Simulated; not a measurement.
**Ionisation potential and electron affinity of Ge3H (hydrogen-terminated (111) film, 6 layers)**

How far do hybrids and GW move each band edge of Ge3H (hydrogen-terminated (111) film, 6 layers) on an absolute scale?

Calculated with an electronic-structure code; density functionals and G0W0, plane waves, PAW, Coulomb interaction cut off across the vacuum.

## (1) Starting point

The cell holds 8 atoms: 6 Ge and 2 H. Its edges and angles: a = 4.001 Å, b = 4.001 Å, c = 43.900 Å, α = 90.0°, β = 90.0°, γ = 120.0°. It derives from Ge. Vacuum lies along c.

The structure was relaxed with PBEsol (ions only). The runs that relaxed it are not among those shown. The Coulomb interaction is cut off across the vacuum.

## (2) PBEsol, 6×6×1 mesh

Levels along a band path, at the cheap level, show where the edges lie and whether the meshes to come will hold them.

This step: DFT, PBEsol, plane waves, PAW; PAW set soft_1.

input.yaml

```yaml
crystal:
  lattice:
    - [4.000810168, 0.0, 0.0]
    - [-2.000405084, 3.4648032412, 0.0]
    - [0.0, 0.0, 43.9]
  atoms:
    - { symbol: Ge, position: [0.3333333333, 0.6666666667, 0.4172375735] }
    - { symbol: Ge, position: [0.0, 0.0, 0.4350418714] }
    - { symbol: Ge, position: [0.0, 0.0, 0.4906877704] }
    - { symbol: Ge, position: [0.6666666667, 0.3333333333, 0.5093122296] }
    - { symbol: Ge, position: [0.6666666667, 0.3333333333, 0.5649581286] }
    - { symbol: Ge, position: [0.3333333333, 0.6666666667, 0.5827624265] }
    - { symbol: H, position: [0.3333333333, 0.6666666667, 0.3818705692] }
    - { symbol: H, position: [0.3333333333, 0.6666666667, 0.6181294308] }
  periodic: [true, true, false]
kpoints:
  mp_grid: { grid: [6, 6, 1] }
  band_path:
    path:
      - [0, 0, 0]
      - [0.5, 0, 0]
      - [0.3333333333333, 0.3333333333333, 0]
      - [0, 0, 0]
    npoints: 10
hamiltonian:
  xc: pbesol
  pseudopotentials: { kind: paw, paw: { folder: soft_1 }, xc_functional: pbe }
scf:
  occupations: { method: fermi_dirac, width: 0.02 }
  n_extra_bands: 6
output:
  eigenvalues: true
  forces: true
  stress: true
  write_density: true
  write_potential: true
  elf: true
  volumetric_format: npy
```

On the command line:

```sh
> dft run input.yaml --threads 3 --pin off --max-ram 92160MiB --backend cuda --events-out ev --progress --plain --runs-dir out --devices 1 --max-vram 13GiB
```

Numbers of over 12 decimals in the logs are rounded to 6 here.

Output:

```text
scf.n_extra_bands = 6 over 43 filled bands (N_el = 86.0): the run solves 49 bands
GPUs: using 1 of 1 available (devices: 1).
Engine: dft, x86_64-unknown-linux-gnu
Pseudopotentials: kind: paw
Pseudopotential: Ge, paw, valence charge 14, recommended cutoff 420 eV (normal), soft_1/Ge.paw
Pseudopotential: H, paw, valence charge 1, recommended cutoff 420 eV (normal), soft_1/H.paw
Functional definition: PBEsol
  exchange = pbesol_x
  correlation = pbesol_c
device memory: the entry about to start is reckoned to put 6.1 GiB on a device that reports 42.3 GiB free (of which the cap on the GPU budget leaves the run 13.0 GiB)
GPU FFT provider: cuFFT
GPU libraries: cuBLAS 13.8.2, cuFFT 12.4.0, cuSOLVER 12.3.4
Crystal: 8 atoms, lattice volume = 608.543 Å³
Basis set: ecut = 420 eV, 11979 PW (Γ), exchange–correlation on 54×54×600 points (8 copies of the dense FFT grid, shifted against one another)
Bands: 49, of which v1, the nominal top of the filled ones, is band 43 counted from 1 (42 counted from 0)
Symmetry: 12 space group operations
Space group: P-3m1 (ITA 164), of the structure as read, at distance tolerance 8.5e-5 Å
k-points: 7 of 36
Non-local potential: Ge, projectors of the file, l = 0: 2, l = 1: 2, l = 2: 3, l = 3: 1
Non-local potential: H, projectors of the file, l = 0: 2, l = 1: 1
PAW form: soft (Blöchl's): semilocal exchange-correlation on the pseudo side does not see the compensation charge
PAW frozen core: Ge, regenerated for the run's functional, and the local potential with it (the file was generated under x = pbe(κ = 0.804, μ = 0.219515), c = pbe(β = 0.066725))
PAW one-centre angular grid: Ge, 590 points (default); XC on 64 Gauss nodes
PAW one-centre angular grid: H, 110 points (default); XC on 64 Gauss nodes
Initial density: superposition of atomic densities (neutral atoms: chi_scale 0, normalization atom)
Initial wavefunctions: pseudopotential atomic-orbital guess
GPU buffer pool allocated for 218700 grid points (all kernels)
GPU transforms: local potential and band sums: pruned to the plane-wave sphere, on 27×27×300
Functional: x = pbesol(κ = 0.804, μ = 0.123457), c = pbesol(β = 0.046)
iter 1 solved again at ethr=3.05e-3 eV; its pass at ethr=3.10e-3 eV (dr2=2.63e0 eV) is discarded
SCF iter   1: F=—  HF=-25552.328916 eV  |F-HF|=—  |Δ(HF+E_count)|=         —  Δρ=2.26e-2  dr2=2.61e0  ethr=3.05e-3  ⟨swp⟩=1.0  Hψ=2031  notcnv=0
preconditioner: auto → Resta (q_TF=auto, 1.969 Å⁻¹)  ε∞=1.4  [insulator: Δε(μ)=0.567 eV  Ē_g=21.408 eV  σ=0.020 eV  W_gap=1.00  n_scr=92 (ndim 8)  ℏωp=14.0 eV  f_vac=0.721  D(μ)=0.00/eV (n_scr^D=0)  ε∞_Penn≈1.4  vacuum switching on, ρ_ref=3.3e-2 e/Å³]
SCF iter   2: F=—  HF=-25551.790521 eV  |F-HF|=—  |Δ(HF+E_count)|=   5.38e-1  Δρ=1.03e-2  dr2=5.26e-1  ethr=3.04e-3  ⟨swp⟩=3.4  Hψ=474  notcnv=0
SCF iter   3: F=—  HF=-25551.709422 eV  |F-HF|=—  |Δ(HF+E_count)|=   8.11e-2  Δρ=2.22e-3  dr2=2.09e-1  ethr=6.12e-4  ⟨swp⟩=4.9  Hψ=590  notcnv=0  defer=7
SCF iter   4: F=—  HF=-25551.676327 eV  |F-HF|=—  |Δ(HF+E_count)|=   3.31e-2  Δρ=9.81e-4  dr2=9.53e-3  ethr=2.43e-4  ⟨swp⟩=4.1  Hψ=528  notcnv=0  defer=12
SCF iter   5: F=—  HF=-25551.675944 eV  |F-HF|=—  |Δ(HF+E_count)|=   3.83e-4  Δρ=3.54e-4  dr2=2.87e-4  ethr=1.11e-5  ⟨swp⟩=3.1  Hψ=514  notcnv=0  defer=12
SCF iter   6: F=—  HF=-25551.676112 eV  |F-HF|=—  |Δ(HF+E_count)|=   1.67e-4  Δρ=6.64e-5  dr2=2.11e-5  ethr=3.33e-7  ⟨swp⟩=3.0  Hψ=667  notcnv=0  defer=12
SCF iter   7: F=—  HF=-25551.676238 eV  |F-HF|=—  |Δ(HF+E_count)|=   1.26e-4  Δρ=1.33e-5  dr2=7.82e-7  ethr=2.45e-8  ⟨swp⟩=2.7  Hψ=646  notcnv=0  defer=12
SCF iter   8: F=-25551.676238 eV  HF=-25551.676238 eV  |F-HF|=3.89e-8  |Δ(HF+E_count)|=   4.39e-7  Δρ=3.76e-6  dr2=8.61e-8  ethr=1.16e-10  ⟨swp⟩=23.3  Hψ=3904  notcnv=0
SCF 1 converged in 8 iterations: F = -25551.676238 eV  dr2 = 8.61e-8
[...]
device memory: the entry about to start is reckoned to put 4.3 GiB on a device that reports 40.8 GiB free (of which the cap on the GPU budget leaves the run 13.0 GiB)
NSCF: frozen V_eff on 31 k-points
WARN: The output density's exchange-correlation potential varies sharply where the density is thin. Do not read a vacuum level from v_tot or v_xc, or from such a field of the output density. On a cell that repeats whose density bears no net charge and no dipole along the vacuum's axis use v_es (v_loc + v_h of the components); under efield.dipole_correction with no amplitude use v_es + v_field, which holds any externa [...]
SCF converged after 8 iterations
Free energy (F): -25551.676238 eV
Harris-Foulkes:  -25551.676238 eV  (|F-HF|=3.89e-8)
Internal energy: -25551.676238 eV  (E = F + TS)
E sigma→0 (E₀):  -25551.676238 eV
Entropy (-TS):   -0.000000 eV (-0.000 meV/atom)
Fermi energy:    -4.154057 eV
--- Per-component energies (eV) ---
  E_band       = -1984.553805
  E_kinetic    = 582.813236
  E_local      = -388207.549408  (includes V_loc(G=0)·N_el)
  E_nonlocal   = 1320.705977
  E_hartree    = 193244.676781
  E_xc         = -442.535334
  E_vxc        = -411.817271  (∫ρ·V_xc dr)
  E_paw        = -11839.149628  (= ΣΔE_a)
  E_vpaw       = -1758.056244  (= ΣTr[D̂ρ^β])
  E_aug_tail   = -0.001680  (compensation charges beyond the density's cutoff)
  E_ewald      = 179783.856191
  E_core_change = 5.507627  (= ΣΔE_core)
  E_smearing   = -0.000000  (= −TS)
  E_closure    = 0.000000  (closes the sum)
  Σ components = -25551.676238   (vs F -25551.676238, Δ=0.00e0)
--- Forces (eV/Å), atoms counted from 1 ---
  atom   1  Ge    -0.00000000     0.00000000     0.00170509
  atom   2  Ge     0.00000000    -0.00000000     0.00725270
  atom   3  Ge     0.00000000     0.00000000    -0.00582513
  atom   4  Ge     0.00000000    -0.00000000     0.00582513
  atom   5  Ge    -0.00000000     0.00000000    -0.00725270
  atom   6  Ge    -0.00000000    -0.00000000    -0.00170509
  atom   7  H      0.00000000    -0.00000000    -0.00397850
  atom   8  H      0.00000000     0.00000000     0.00397850
  max |Σ_I F_I| component: 1.85e-17 eV/Å
--- 2D stress c σ (N/m, compression-positive) ---
        0.367624       0.000000       0.000000
        0.000000       0.367624       0.000000
        0.000000       0.000000       0.000000
  P = ½ c Tr σ = 0.3676 N/m
--- Band table (eV; the first three rows and the last of 7) ---
  k-point 0: bands = [... 39 lower, -4.9652, -4.9652, -4.4001, -4.4001, -3.9219, -3.5613, -3.5205, -1.4739, ... 2 higher]
  k-point 1: bands = [... 39 lower, -5.9979, -5.5896, -5.4892, -4.8576, -2.6155, -2.5112, -2.3987, -1.5101 (-1.5101°), ... 2 higher]
  k-point 2: bands = [... 39 lower, -6.7629, -6.2274, -6.0905, -5.5646, -3.2090, -3.0231, -2.7036, -1.8395, ... 2 higher]
  k-point 6: bands = [... 39 lower, -8.1006, -7.5097, -6.7625, -6.7625, -1.9700, -1.9700, -1.7983, 0.0300, ... 2 higher]
  ° read free of the cell's end (the report's vacuum.weakly_bound_levels)
```

Wall time 14 s (1 × NVIDIA H100 80GB HBM3 (shared by 6 runs) with 3 threads of AMD EPYC 7R13 (Zen 3), shared host); peak memory 1.1 GiB; 17 s of CPU time.

Numbers from this step:

* filled bands: 43
* gap: 0.4783 eV
* valence top at: Γ
* conduction bottom at: Γ
* least direct gap: 0.4783 eV
* cell height: 43.90 Å
* thickness between outer atoms: 10.37 Å
* ionisation potential (top face): 4.400 eV
* electron affinity (top face): 3.922 eV

The gap is direct, at Γ.

The planar mean of the electrostatic potential energy by height above the sheet's middle:

| height above the sheet's middle (Å) | planar mean of the electrostatic potential energy (eV) |
| --- | --- |
| -8 | -5.5e-4 |
| -7 | -0.0126 |
| -6 | -0.238 |
| -5 | -2.10 |
| -4 | -7.84 |
| -3 | -11.5 |
| -2 | -3.77 |
| -1 | -6.08 |
| 0 | -12.1 |
| 1 | -6.08 |
| 2 | -3.77 |
| 3 | -11.5 |
| 4 | -7.84 |
| 5 | -2.10 |
| 6 | -0.238 |
| 7 | -0.0126 |
| 8 | -5.5e-4 |

## (3) HSE06, 6×6×1 mesh

HSE06 mixes in a quarter of exact exchange at short range. Exchange couples all pairs of k points, which makes a full band path dear, so levels are read on the mesh and at chosen points.

This step: DFT, HSE06, plane waves, PAW; PAW set soft_1.

Edit input.yaml of step 2 so:

```diff
@@ -18,13 +18,9 @@
   band_path:
-    path:
-      - [0, 0, 0]
-      - [0.5, 0, 0]
-      - [0.3333333333333, 0.3333333333333, 0]
-      - [0, 0, 0]
-    npoints: 10
+    path: [[0.0, 0.0, 0.0], [0.5, 0.0, 0.0], [0.3333333333, 0.3333333333, 0.0]]
+    npoints: 1
 hamiltonian:
-  xc: pbesol
-  pseudopotentials: { kind: paw, paw: { folder: soft_1 }, xc_functional: pbe }
+  xc: hse06
+  pseudopotentials: { kind: paw, paw: { folder: soft_1 } }
 scf:
-  occupations: { method: fermi_dirac, width: 0.02 }
+  occupations: { method: fixed }
   n_extra_bands: 6
@@ -32,7 +28 @@
   eigenvalues: true
-  forces: true
-  stress: true
-  write_density: true
-  write_potential: true
-  elf: true
-  volumetric_format: npy
```

Output:

```text
[...]
GPUs: using 1 of 1 available (devices: 1).
[...]
davidson cushion auto → on  (no smearing: the cushion is to keep the highest requested band from converging to the state above it; pin scf.eigensolver.cushion to override)
[...]
GPU FFT provider: cuFFT
GPU libraries: cuBLAS 13.8.2, cuFFT 12.4.0, cuSOLVER 12.3.4
Crystal: 8 atoms, lattice volume = 608.543 Å³
Basis set: ecut = 420 eV, 11979 PW (Γ)
Bands: 49, of which v1, the nominal top of the filled ones, is band 43 counted from 1 (42 counted from 0)
[... 1 set-up line left out ...]
[...]
k-points: 7 of 36
[...]
GPU buffer pool allocated for 218700 grid points (all kernels)
[...]
SCF iter   7: F=-25801.074501 eV  HF=-25801.074502 eV  |F-HF|=9.27e-7  |Δ(HF+E_count)|=   8.59e-7  Δρ=3.29e-5  dr2=3.34e-6  ethr=7.51e-8  ⟨swp⟩=4.0  Hψ=896  notcnv=0
SCF 1 stopped early in 7 iterations: F = -25801.074501 eV  dr2 = 3.34e-6
[...]
NSCF: frozen V_eff on 3 k-points
hybrid SCF converged: 2 outer / 9 inner (+7 warm-up), last move |dexx| = 3.02e-6 eV, tail = 2.92e-7 eV
Stability not checked: this state was not tested for a lower state beside it, because the functional holds exact exchange (a hybrid, or Hartree-Fock), whose exchange loop this test does not read (fock_operator; see scf.lower_state_search)
Free energy (F): -25806.522529 eV
Frozen-core exchange: fock
[...]
Internal energy: -25806.522529 eV  (E = F + TS)
E sigma→0 (E₀):  -25806.522529 eV
Fermi energy:    -4.756963 eV
[...]
--- Band table (eV; the first three rows and the last of 7) ---
  k-point 0: bands = [... 39 lower, -5.3650, -5.3650, -4.7570, -4.7570, -3.5649, -3.1836, -3.0426, -1.1494, ... 2 higher]
  k-point 1: bands = [... 39 lower, -6.4863, -6.0642, -5.9268, -5.2443, -2.2131, -2.1738, -2.0230, -1.0797, ... 2 higher]
  k-point 2: bands = [... 39 lower, -7.3277, -6.7362, -6.5919, -6.0153, -2.9250, -2.6592, -2.3697, -1.4443, ... 2 higher]
  k-point 6: bands = [... 39 lower, -8.9354, -8.2344, -7.3098, -7.3098, -1.5727, -1.5727, -1.4539, 0.4812, ... 2 higher]
  the weakly bound empty levels are not read free of the cell's end (exact_exchange)
```

Wall time 53 s (1 × NVIDIA H100 80GB HBM3 (shared by 6 runs) with 3 threads); peak memory 1.9 GiB; 61 s of CPU time.

Numbers from this step:

| Property | Result |
| --- | --- |
| gap | 1.192 eV |
| valence top at | Γ |
| conduction bottom at | Γ |
| least direct gap | 1.192 eV |
| cell height | 43.90 Å |
| thickness between outer atoms | 10.37 Å |
| ionisation potential (top face) | 4.757 eV |
| electron affinity (top face) | 3.565 eV |
| exact-exchange fraction | 0.25 |

The gap stands +0.71 eV against PBEsol.

## (4) G0W0@PBEsol, 405 bands, 6×6×1 mesh

G0W0 replaces the xc potential by the self-energy, built once from these orbitals. Only a window of levels is corrected, while the sums run over the empty bands that the input names. This step takes PAW set soft_1 files.

This step: G0W0 on PBEsol, plane waves, PAW; PAW set soft_1.

Edit input.yaml of step 3 so:

```diff
@@ -17,12 +17,12 @@
   mp_grid: { grid: [6, 6, 1] }
-  band_path:
-    path: [[0.0, 0.0, 0.0], [0.5, 0.0, 0.0], [0.3333333333, 0.3333333333, 0.0]]
-    npoints: 1
 hamiltonian:
-  xc: hse06
-  pseudopotentials: { kind: paw, paw: { folder: soft_1 } }
+  xc: pbesol
+  pseudopotentials: { kind: paw, paw: { folder: soft_1 }, xc_functional: pbe }
 scf:
   occupations: { method: fixed }
-  n_extra_bands: 6
-output:
-  eigenvalues: true
+gw:
+  n_empty_bands: 362
+  ecut_chi: 41
+  qp_bands: [v2, c2]
+  qp_kpoints: band_edges
+  screening: { model: contour_deformation }
```

Output:

```text
GPUs: using 1 of 1 available (devices: 1).
[...]
GPU FFT provider: cuFFT
GPU libraries: cuBLAS 13.8.2, cuFFT 12.4.0, cuSOLVER 12.3.4
Crystal: 8 atoms, lattice volume = 608.543 Å³
Basis set: ecut = 420 eV, 11979 PW (Γ)
Bands: 52, of which v1, the nominal top of the filled ones, is band 43 counted from 1 (42 counted from 0)
[... 1 set-up line left out ...]
[...]
k-points: 7 of 36
[...]
1    45     -2.5112    -8.8462    -3.4679   -12.8438  0.7196    -1.9617    -1.9815  root
[...]
6    42     -6.7624   -14.7568     1.9092   -12.7415  0.6996    -6.8694    -6.8686  root
     6    43     -6.7624   -14.7568     1.9092   -12.7415  0.6996    -6.8694    -6.8686  root
     6    44     -1.9699    -7.4466    -3.7293   -11.6308  0.7215    -1.4810    -1.5149  root
     6    45     -1.9699    -7.4466    -3.7293   -11.6308  0.7215    -1.4810    -1.5149  root
[key lines of the parts left out:]
SCF converged after 8 iterations
Free energy (F): -25551.676239 eV
Fermi energy:    -4.400046 eV
```

Elapsed: 41 s, on 1 × NVIDIA H100 80GB HBM3 (shared by 6 runs) with 3 threads; peak memory 2 GiB; 52 s of CPU time.

This step gave:

```yaml
bands_summed: 405
plane_waves_in_the_screening_matrix: 357
g0w0_gap_on_the_mesh: 1.069 eV
k_of_the_valence_top: 0, 0, 0
k_of_the_conduction_bottom: 0, 0, 0
starting_gap_on_the_mesh: 0.4783 eV
least_direct_g0w0_gap_on_the_computed_points: 1.069 eV
```

The gap on the mesh goes from 0.48 eV to 1.07 eV, a correction of +0.59 eV. Between the two edge states, bare exchange in place of the xc potential would open the gap by 4.76 eV, and correlation takes back 4.17 eV.

## (5) G0W0@PBEsol, 940 bands, 6×6×1 mesh

Bands and screening cutoff are moved together, since each hides the error of the other.

Edit input.yaml of step 4 so:

```diff
@@ -22,5 +22,6 @@
   occupations: { method: fixed }
+  convergence: { dr2_threshold: 1.0e-10 }
 gw:
-  n_empty_bands: 362
-  ecut_chi: 41
+  n_empty_bands: 897
+  ecut_chi: 75.0
   qp_bands: [v2, c2]
```

Output:

```text
GPUs: using 1 of 1 available (devices: 1).
[...]
GPU FFT provider: cuFFT
GPU libraries: cuBLAS 13.8.2, cuFFT 12.4.0, cuSOLVER 12.3.4
Crystal: 8 atoms, lattice volume = 608.543 Å³
Basis set: ecut = 420 eV, 11979 PW (Γ)
Bands: 52, of which v1, the nominal top of the filled ones, is band 43 counted from 1 (42 counted from 0)
[... 1 set-up line left out ...]
[...]
k-points: 7 of 36
[...]
1    45     -2.5111    -8.8462    -3.6902   -12.8437  0.7175    -2.1952    -2.2039  root
[...]
6    42     -6.7624   -14.7569     1.6527   -12.7415  0.6970    -7.1387    -7.1251  root
     6    43     -6.7624   -14.7569     1.6527   -12.7415  0.6970    -7.1387    -7.1251  root
     6    44     -1.9699    -7.4466    -3.8938   -11.6308  0.7202    -1.6720    -1.6795  root
     6    45     -1.9699    -7.4466    -3.8938   -11.6308  0.7202    -1.6720    -1.6795  root
[key lines of the parts left out:]
SCF converged after 11 iterations
Free energy (F): -25551.676239 eV
Fermi energy:    -4.400045 eV
```

The job ended after 69 s (1 × NVIDIA H100 80GB HBM3 (shared by 6 runs) with 3 threads; peak memory 3.6 GiB).

Numbers from this step:

```
bands summed                                 : 940
plane waves in the screening matrix          : 871
G0W0 gap on the mesh                         : 1.154 eV
k of the valence top                         : 0, 0, 0
k of the conduction bottom                   : 0, 0, 0
starting gap on the mesh                     : 0.4783 eV
least direct G0W0 gap on the computed points : 1.154 eV
```

Against the run with 6×6×1 mesh, 362 empty bands, screening to 41 eV, PAW set soft_1 files, the gap moves by +0.08 eV.

## (6) Edges on one scale

Energies in eV below the vacuum level of the top face. Times are wall times on 1 × NVIDIA H100 80GB HBM3 (shared by 6 runs) with 3 threads of AMD EPYC 7R13 (Zen 3), shared host, good to a factor of about two.

| level | mesh | ionisation potential | electron affinity | difference | time |
| --- | --- | --- | --- | --- | --- |
| PBEsol | 6×6×1 | 4.40 | 3.92 | 0.48 | 14 s |
| HSE06 | 6×6×1 | 4.76 | 3.56 | 1.19 | 53 s |
| G0W0@PBEsol, 405 bands | 6×6×1 | 4.33 | 3.26 | 1.07 | 41 s |
| G0W0@PBEsol, 940 bands | 6×6×1 | 4.66 | 3.51 | 1.15 | 69 s |

## (7) What came out

- PBEsol: IP 4.40 eV, EA 3.92 eV
- HSE06: IP 4.76 eV, EA 3.56 eV
- G0W0@PBEsol, 940 bands (short of the band limit): IP 4.66 eV, EA 3.51 eV
- estimated G0W0 limit: IP 4.91 eV, EA 3.70 eV
- known limits: not at the basis limit; coarse mesh for a sheet; no spin-orbit coupling

What this shows: From 405 to 940 bands the ionisation potential grows by +0.33 eV while the gap changes by +0.08 eV. A line in one over the bands estimates limits of 4.91 eV and 3.70 eV. Against PBEsol, G0W0 at that limit moves the valence edge by −0.51 eV and the conduction edge by +0.22 eV. Absolute G0W0 levels, the valence edge above all, usually converge more slowly with bands than the gap, and all values hold for this one mesh. In a film the band edges may be surface states, so its gap need not approach the bulk's. At these cutoffs the gaps of films stand short of the band limit, often by tenths of an eV, while the trend with thickness is less touched. The mesh in the plane is coarse for a sheet; gap and any exciton binding can still move on denser ones. The many-body steps are scalar-relativistic: spin-orbit coupling is not in them.

[Paths, hosts, dates, memory and timing lines, banners, echoed tables and standing remarks are left out of the program output.]

[Logs are printed without paths, hosts, clocks, repeated set-up lines and the standing remarks that a program may print on its own settings, such as how far it seeks lower states.]

[Runs of the session that timed out or met a known fault of the program may be left out.]

[Cells called generated may have been cut or substituted from an entry of the Crystallography Open Database or the Materials Project.]

[Hosts, paths, dates, database ids (printed as entryN), source tags and the programs' standing remarks are cut or masked in the printed files.]
